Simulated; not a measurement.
# Phonon-limited resistivity of TiTe2 (P-3m1), part 2 of 4

How good a conductor is TiTe2 (P-3m1) when only phonons scatter, and how much computing does the answer need?

DFT PBE, scalar-relativistic, plane waves, PAW.

So far. Step 2 (Relaxing cell and atoms): The largest force is now 0.0012 eV/Å and the largest stress component 0.030 GPa. The relaxed cell has a = 3.771, c = 6.840 Å (conventional setting).

### Step 3. Tight relaxation

Residual forces and stress shift phonon frequencies, so the cell is relaxed again, with tight thresholds and the mesh and smearing of this input.

Contents of input.yaml:

```yaml
crystal:
  lattice:
    - [3.7709768346, 0.0, 0.0]
    - [-1.8854884173, 3.2657617359, 0.0]
    - [0.0, 0.0, 6.8395114227]
  atoms:
    - { symbol: Ti, position: [0.0, 0.0, 0.0] }
    - { symbol: Te, position: [0.6666666667, 0.3333333333, 0.2527480724] }
    - { symbol: Te, position: [0.3333333333, 0.6666666667, 0.7472519276] }
kpoints:
  mp_grid: { grid: [9, 9, 4] }
hamiltonian:
  xc: pbe
scf:
  occupations: { method: methfessel_paxton, width: 0.2 }
output:
  forces: true
  stress: true
  eigenvalues: true
relax:
  adjacent_minimum: "off"
  f_tol: 0.001
  max_steps: 60
  cell: { stress_tol: 0.01 }
```

Run with:

```console
> dft run input.yaml --threads 4 --pin off --max-ram 10240MiB --backend cpu --events-out ev --progress --plain --runs-dir out
```

Numbers of over 12 decimals in the logs are rounded to 6 here.

What it wrote:

```text
[the first part of the log is left out]
  E_vxc        = -330.379752  (∫ρ·V_xc dr)
  E_paw        = -10372.493470  (= ΣΔE_a)
  E_vpaw       = -931.069523  (= ΣTr[D̂ρ^β])
  E_aug_tail   = -0.000207  (compensation charges beyond the density's cutoff)
  E_ewald      = -4206.821177
  E_smearing   = -0.001610  (= −TS)
  E_closure    = 0.000000  (closes the sum)
  Σ components = -16461.688516   (vs F -16461.688516, Δ=0.00e0)
--- Forces (eV/Å), atoms counted from 1 ---
  atom   1  Ti     0.00000000     0.00000000     0.00000000
[...]
0.000000       0.001023       0.000000
        0.000000       0.000000       0.001884
  P = ⅓ Tr σ = 0.0013 GPa (0.013 kbar)
--- Band table (eV; the first three rows and the last of 43) ---
[...]
--- Relaxed structure (6 steps of the walk, 6 accepted, 1 SCFs on fresh bases) ---
[...]
cell:  # Å, volume = 83.7797 Å³
    - [3.780164, 0, 0]
    - [-1.890082, 3.273718, 0]
    - [0, 0, 6.769967]
  atoms:
    - { symbol: Ti, position: [0, 0, 0] }
    - { symbol: Te, position: [0.666667, 0.333333, 0.254264] }
    - { symbol: Te, position: [0.333333, 0.666667, 0.745736] }
```

Wall time 10 s (4 threads of Arm Neoverse V1, shared host); peak memory 0.46 GiB.

Relaxation path:

```
step  energy less that of the first step (eV)  largest force component (eV/Å)  pressure (GPa)  volume (Å³)
   1                                   0.0000                          0.0087            0.01        84.23
   2                                   0.0000                          0.0196            0.02        84.46
   3                                  -0.0001                          0.0036           -0.01        84.29
   4                                  -0.0003                          0.0020           -0.01        83.99
   5                                  -0.0003                          0.0006            0.00        83.82
   6                                  -0.0003                          0.0001            0.00        83.78
   7                                  -0.0003                          0.0001            0.00        83.78
```

The log counts 1 steps on a newly chosen plane-wave basis, not all of them marked here; energy and pressure can jump at such steps.

```csv
"conventional cell, symmetrised",before,after,change
a (Å),3.771,3.780,+0.2 %
b (Å),3.771,3.780,+0.2 %
c (Å),6.840,6.770,-1.0 %
volume (Å³/atom),28.08,27.93,-0.5 %
```

The atoms that moved most (Å, as changes of fractional coordinates times the final cell):

```csv
atom,dx,dy,dz,length
Te3,0.000,0.000,-0.010,0.010
Te2,0.000,0.000,0.010,0.010
```

Final coordinates:

```xyz
3
Lattice="3.7802 0.0000 0.0000 -1.8901 3.2737 0.0000 0.0000 0.0000 6.7700" Properties=species:S:1:pos:R:3 pbc="T T T"
Ti    0.0000    0.0000    0.0000
Te    1.8901    1.0912    1.7214
Te    0.0000    2.1825    5.0486
```

Numbers from this step:

| Property | Result |
| --- | --- |
| pressure | 0.001310 GPa |
| volume per atom | 27.93 Å³ |

The largest force is now 9.7e-5 eV/Å and the largest stress component 0.0019 GPa, small enough for phonons.

### Step 4. Lattice stability: q 2×2×1, k 6×6×3

Couplings are defined for a stable lattice alone, so phonons come first.

Contents of input.yaml:

```yaml
crystal:
  lattice:
    - [3.7801644719, 0.0, 0.0]
    - [-1.890082236, 3.2737184632, 0.0]
    - [0.0, 0.0, 6.7699666256]
  atoms:
    - { symbol: Ti, position: [0.0, 0.0, 0.0] }
    - { symbol: Te, position: [0.6666666667, 0.3333333333, 0.2542644436] }
    - { symbol: Te, position: [0.3333333333, 0.6666666667, 0.7457355564] }
kpoints:
  mp_grid: { grid: [6, 6, 3] }
hamiltonian:
  xc: pbe
scf:
  occupations: { method: methfessel_paxton, width: 0.2 }
output:
  eigenvalues: true
phonons:
  method: dfpt
  qmesh: [2, 2, 1]
  temperatures: { t_max: 1000, t_step: 50 }
  qpath:
    path:
      - [[0.0, 0.0, 0.0], [0.5, 0.0, 0.0], [0.33333333, 0.33333333, 0.0], [0.0, 0.0, 0.0], [0.0, 0.0, 0.5], [0.5, 0.0, 0.5], [0.33333333, 0.33333333, 0.5], [0.0, 0.0, 0.5]]
      - [[0.5, 0.0, 0.5], [0.5, 0.0, 0.0]]
      - [[0.33333333, 0.33333333, 0.5], [0.33333333, 0.33333333, 0.0]]
    npoints: 10
```

What it wrote:

```text
[...]
Crystal: 3 atoms, lattice volume = 83.780 Å³
Basis set: ecut = 420 eV, 1619 PW (Γ), exchange–correlation on 54×54×96 points (8 copies of the dense FFT grid, shifted against one another)
Bands: 27, of which v1, the nominal top of the filled ones, is band 22 counted from 1 (21 counted from 0)
Symmetry: 12 space group operations
k-points: 17 of 108
[...]
SCF iter   1: F=—  HF=-16461.676211 eV  |F-HF|=—  |Δ(HF+E_count)|=         —  Δρ=3.73e-3  dr2=1.83e-2  ethr=1.77e-3  ⟨swp⟩=5.4  Hψ=1962  notcnv=0
[...]
SCF iter  10: F=-16461.673715 eV  HF=-16461.673715 eV  |F-HF|=1.09e-11  |Δ(HF+E_count)|=  3.64e-12  S|Δr|=    0.00e0  Δρ=1.56e-8  dr2=2.10e-13  ethr=1.00e-12  ⟨swp⟩=5.3  Hψ=1669  notcnv=0
SCF 1 converged in 10 iterations: F = -16461.673715 eV  dr2 = 2.10e-13
[...]
phonons: the bands overlap, so this run is a metal and interpolates without the dipole-dipole term. If the crystal is really an insulator or semiconductor, its LO-TO splitting is missing
NSCF: frozen V_eff on 17 k-points
[...]
DFPT response loops at q = (0, 0, 0) (fractional): preconditioner auto → Kerker (q_TF=auto, 2.451 Å⁻¹) (partly filled bands, converged f_vac=0.022); β = 1.00, the filter's whole step (`scf.mixing.beta` (0.50) is not read by the response loops under this deck's `scf.mixing.preconditioner`; to damp them name `kerker` or `kerker_dos`, under which they read `scf.mixing.beta`, and type it under 1.00, their step now; both keys bind the ground state too); Broyden in place of MSR1
[...]
SCF converged after 10 iterations
Stability not checked: this state was not tested for a lower state beside it, because cold or Methfessel-Paxton smearing, or corrected tetrahedra, fill the levels in a way that the test cannot read (fill_not_monotonic; see scf.lower_state_search)
Free energy (F): -16461.673715 eV
[...]
Internal energy: -16461.670256 eV  (E = F + TS)
E sigma→0 (E₀):  -16461.672850 eV
Entropy (-TS):   -0.003459 eV (-1.153 meV/atom)
Fermi energy:    9.576139 eV
[...]
--- Band table (eV; the first three rows and the last of 17) ---
  k-point 0: bands = [... 18 lower, 8.0235, 9.7839, 9.9494, 10.0241, 10.0241, 10.6901, 10.6901, 12.7502, ... 1 higher]
  k-point 1: bands = [... 18 lower, 8.0558, 8.0558, 10.0193, 10.0193, 10.4931, 10.5349, 10.5349, 12.9652, ... 1 higher]
  k-point 2: bands = [... 18 lower, 8.0532, 8.4089, 9.3825, 9.5968, 9.8833, 10.6628, 10.9448, 12.2212, ... 1 higher]
  k-point 16: bands = [... 18 lower, 5.8104, 6.7710, 7.7408, 7.7408, 10.6129, 10.7134, 10.7134, 12.2447, ... 1 higher]
--- Phonons (Γ-DFPT): 4 representative perturbations + reference (Σ response iterations 13) ---
  ASR residual: 5.258e-5 → 0.000e0 eV/Å²; symmetrization residual: 3.807e-6 eV/Å²
  ASR residual per site (eV/Å²): 5.26e-5 3.49e-5 3.49e-5
  Γ frequencies (cm⁻¹): 0.00 0.00 0.00 94.27 94.27 135.02 170.47 170.47 263.66
--- Phonons (arbitrary-q DFPT): 2 irreducible q on the 2×2×1 mesh ---
  q = [0.0000, 0.0000, 0.0000] (star 1, of the zone-centre solve; hermiticity 7.39e-7, symmetrization 8.43e-11): -0.00 0.00 0.00 94.27 94.27 135.02 170.47 170.47 263.66
  q = [0.0000, -0.5000, 0.0000] (star 3, 6 solved perturbations on 34 of 108 k-point pairs; hermiticity 3.54e-6, symmetrization 1.85e-10): 82.04 84.57 90.12 95.11 100.97 116.01 133.21 192.43 244.86
  sum rule: each row above includes the acoustic sum rule's correction from the zone centre's row sums; it moved no ω² by more than (0.55 cm⁻¹)²
  mesh force constants: q→R imaginary residual 2.40e-17; ASR residual 5.258e-5 → 0.000e0 eV/Å²; symmetrization residual 7.105e-15 eV/Å²
  interpolated dispersion: 93 rows × 9 modes
  density of states and harmonic sums: on the 20×20×9 q-mesh, interpolated from the force constants of a 2×2×1 supercell (no non-analytic term)
  largest difference from the sums on the solved wave vectors: F 1.62e-1 eV, S 2.26e-4 and C_V 6.46e-5 eV/K
  zero-point energy: 0.069922 eV/cell   skipped modes (ω ≤ 0): 3   left out of the sums: 9.26e-5 of the cell's modes: C_V's classical limit lies that fraction below 3 k_B per atom; for a crystal, a wire or a layer, F and S can be off by more, and a phonons.interpolated_qmesh denser along its periods is the remedy for the sampling
```

Elapsed: 23 s, on 4 threads; peak memory 0.62 GiB; 85 s of CPU time.

The column dr2 measures how far the density is from self-consistency, as an energy; F and HF (Harris–Foulkes) agree once it is small.

This step gave:

| Property | Result |
| --- | --- |
| zero point energy | 0.06992 eV/cell |
| share of imaginary modes in the plain interpolation between solved wavevectors | 0 |
| highest frequency, solved or plainly interpolated | 266 cm⁻¹ |
| Debye temperature (second moment) | 254 K |

Solved on the 2×2×1 mesh alone; all other wavevectors are interpolated, and an axis with one point has no dispersion of its own. The phonon branches at the labelled points (cm⁻¹):

| point | branch 1 | branch 2 | branch 3 | branch 4 | branch 5 | branch 6 | branch 7 | branch 8 | branch 9 |
| --- | --- | --- | --- | --- | --- | --- | --- | --- | --- |
| Γ | 0 | 0 | 0 | 94 | 94 | 135 | 170 | 170 | 264 |
| halfway | 54 | 64 | 90 | 91 | 109 | 118 | 138 | 202 | 239 |
| M | 82 | 85 | 90 | 95 | 101 | 116 | 133 | 192 | 245 |
| halfway | 84 | 85 | 92 | 94 | 108 | 126 | 147 | 192 | 229 |
| K | 84 | 84 | 90 | 113 | 113 | 113 | 190 | 190 | 195 |
| halfway | 58 | 79 | 90 | 95 | 109 | 115 | 139 | 208 | 230 |
| Γ | 0 | 0 | 0 | 94 | 94 | 135 | 170 | 170 | 264 |
| halfway | 33 | 33 | 46 | 86 | 86 | 124 | 172 | 172 | 265 |
| A | 59 | 59 | 68 | 68 | 77 | 105 | 173 | 173 | 266 |
| halfway | 71 | 79 | 83 | 84 | 105 | 112 | 139 | 201 | 241 |
| L | 82 | 83 | 90 | 101 | 106 | 114 | 125 | 194 | 245 |
| halfway | 80 | 83 | 87 | 106 | 111 | 121 | 146 | 192 | 229 |
| H | 80 | 80 | 87 | 115 | 116 | 116 | 189 | 189 | 194 |
| halfway | 71 | 82 | 88 | 92 | 109 | 110 | 138 | 207 | 231 |
| A | 59 | 59 | 68 | 68 | 77 | 105 | 173 | 173 | 266 |
| jump to L | 82 | 83 | 90 | 101 | 106 | 114 | 125 | 194 | 245 |
| halfway | 82 | 85 | 90 | 98 | 101 | 118 | 128 | 193 | 245 |
| M | 82 | 85 | 90 | 95 | 101 | 116 | 133 | 192 | 245 |
| jump to H | 80 | 80 | 87 | 115 | 116 | 116 | 189 | 189 | 194 |
| halfway | 82 | 82 | 88 | 114 | 115 | 115 | 190 | 190 | 194 |
| K | 84 | 84 | 90 | 113 | 113 | 113 | 190 | 190 | 195 |

The phonon branches as a text plot (rows in cm⁻¹):

```
    260 |**                  *********                 **
    249 |  **    *          *         *    *          *  ****
    238 |    **** *        *           **** *        *
    227 |          *      *                  *      *
    216 |           *   **                    *   **
    205 |    **       **  **           **       **  *
    194 |   *  ********     *         *  ********    **  ********
    183 | **         *       *      **         *       *
    172 |*            *       *******           *       *
    161 | **        *  *     *       *        *  *    **
    150 |   *      *    *  **         *      *    *  *
    139 |*       **      **    *                   **
    127 | ** **** **         ** *      ******            ****
    116 |   ******  *********    *     *************     ********
    105 |  **  **************     ****** ******  ************
     94 |************************    * *****     **** *  ****  **
     83 |   * **********  **     * ** ***************************
     72 |    **         **  *     *******         *******
     61 |  * *            **      ****                ***
     50 |   *              ***   *
     39 | ***               **  **
     28 | **                 ** *
     17 |**                   *
      6 |*                     *
         Γ       M   K         Γ   A       L   H        A|L M|H K
```

Lowest modes at the softest wavevector of the mesh. The modes at q = (0.500, 0.000, 0.000) (shares of kinetic energy by element, %):

| mode | frequency (cm⁻¹) | Ti % | Te % |
| --- | --- | --- | --- |
| 1 | 82.0 | 0 | 100 |
| 2 | 84.6 | 12 | 88 |
| 3 | 90.1 | 100 | 0 |
| 4 | 95.1 | 22 | 78 |
| 5 | 101.0 | 0 | 100 |
| 6 | 116.0 | 0 | 100 |

Displacements in mode 1 (82.0 cm⁻¹), the largest set to 1, in the home cell:
```
Ti1  0.03 -0.06  0.00
Te2  0.58 -1.00  0.00
Te3 -0.58  1.00  0.00
```

Displacements in mode 5 (101.0 cm⁻¹), the largest set to 1, in the home cell:
```
Ti1  0.00  0.00  0.00
Te2  0.58 -1.00  0.00
Te3  0.58 -1.00  0.00
```

Among the solved wavevectors the lowest mode, translations apart, is 82 cm⁻¹, so these are real on this k mesh.

(Continued in part 3 of 4.)

[Logs are printed without paths, hosts, clocks, repeated set-up lines and the standing remarks that a program may print on its own settings, such as how far it seeks lower states.]

[Hosts, paths, dates, database ids (printed as entryN), source tags and the programs' standing remarks are cut or masked in the printed files.]
